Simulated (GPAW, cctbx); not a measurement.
## ZrIr: what bonding does to one electron reflection, worked out

ZrIr, Pm-3m (no. 221), a = 3.3044 Å, b = 3.3044 Å, c = 3.3044 Å, α = 90.00°, β = 90.00°, γ = 90.00°.

| atom | mult. | x | y | z |
| --- | --- | --- | --- | --- |
| Ir1 | 1 | 1/2 | 1/2 | 1/2 |
| Zr1 | 1 | 0 | 0 | 0 |

The structure was built from the caesium chloride structure type, with a starting volume within about 10 % of a database entry's, and then relaxed; it need not be the stable form.

A DFT run (GPAW, PBE, 450 eV, 7×7×7 k-points, Fermi–Dirac width 0.1 eV) gives the static X-ray structure factor of 010 as 35.437 e for the conventional cell; superposed free atoms give 35.290 e. **Problem.** Find the Fourier component V of the crystal potential and the two-beam extinction distance at 120 kV in both cases.

## Step 1: Geometry

The cell volume is Ω = 36.08 Å³ and d(010) = 3.3044 Å, so g = 1/d = 0.3026 Å⁻¹.

## Step 2: The nuclei

Electrons feel nuclei as well as electrons, so the nuclear charges are summed with the same phases.

Phase sums Σ exp(2πi h·x), turned so that the total is real and positive: Ir +1.000, Zr -1.000. Then F_Z = 77 × (+1.000) + 40 × (-1.000) = 37.00 e. The electron term has the same sign for this reflection.

## Step 3: Mott–Bethe

Poisson's equation, term by term, gives V = (e/4πε₀)(F_Z − F)/(πΩg²), with e/4πε₀ = 14.3996 V Å.

The prefactor is 14.3996 × 3.3044²/(π × 36.08) = 1.38704 V per electron. Free atoms: (37.00 − 35.290) × 1.38704 = 2.372 V. Crystal: (37.00 − 35.437) × 1.38704 = 2.168 V. F changes by +0.42 % and V by -8.6 %: the same 0.15 e is measured against F_Z − F = 1.7 e in place of F = 35.3 e.

## Step 4: Extinction distance

In the two-beam case ξ = 1/(λU) with U = 2γm₀eV/h², that is ξ = 150.41 V Å²/(γλV).

At 120 kV, λ = 0.03349 Å and γ = 1.2348. Free atoms: ξ = 1533 Å. Crystal: ξ = 1678 Å. The thickness fringes go as sin²(πt/ξ), so the two patterns slip by a quarter of a period when t|1/ξ₁ − 1/ξ₀| = 1/4, at t ≈ 446 nm. Thermal motion, absorption and many-beam coupling, left out here, change a real pattern.

## Step 5: Answer

V(010) is 2.17 V against 2.37 V, and ξ is 1678 against 1533 Å. Limits: static atoms, two beams.

Measured cost of the runs behind these results (ZrIr), all on 1 thread of Intel Xeon at 2.80GHz (Skylake/Cascade Lake), shared host:

| program | run | level | atoms | k-mesh | cutoff | wall time |
| --- | --- | --- | --- | --- | --- | --- |
| GPAW | relaxation | PBE | 2 | 6×6×6 | 570 eV | 50 s |
| GPAW | SCF and density | PBE | 2 | 7×7×7 | 450 eV | 23 s |
| cctbx | structure factors | – | – | – | – | 0.54 s |

Each time is that of one step. Some steps read the files of earlier runs, which need not all be listed here.
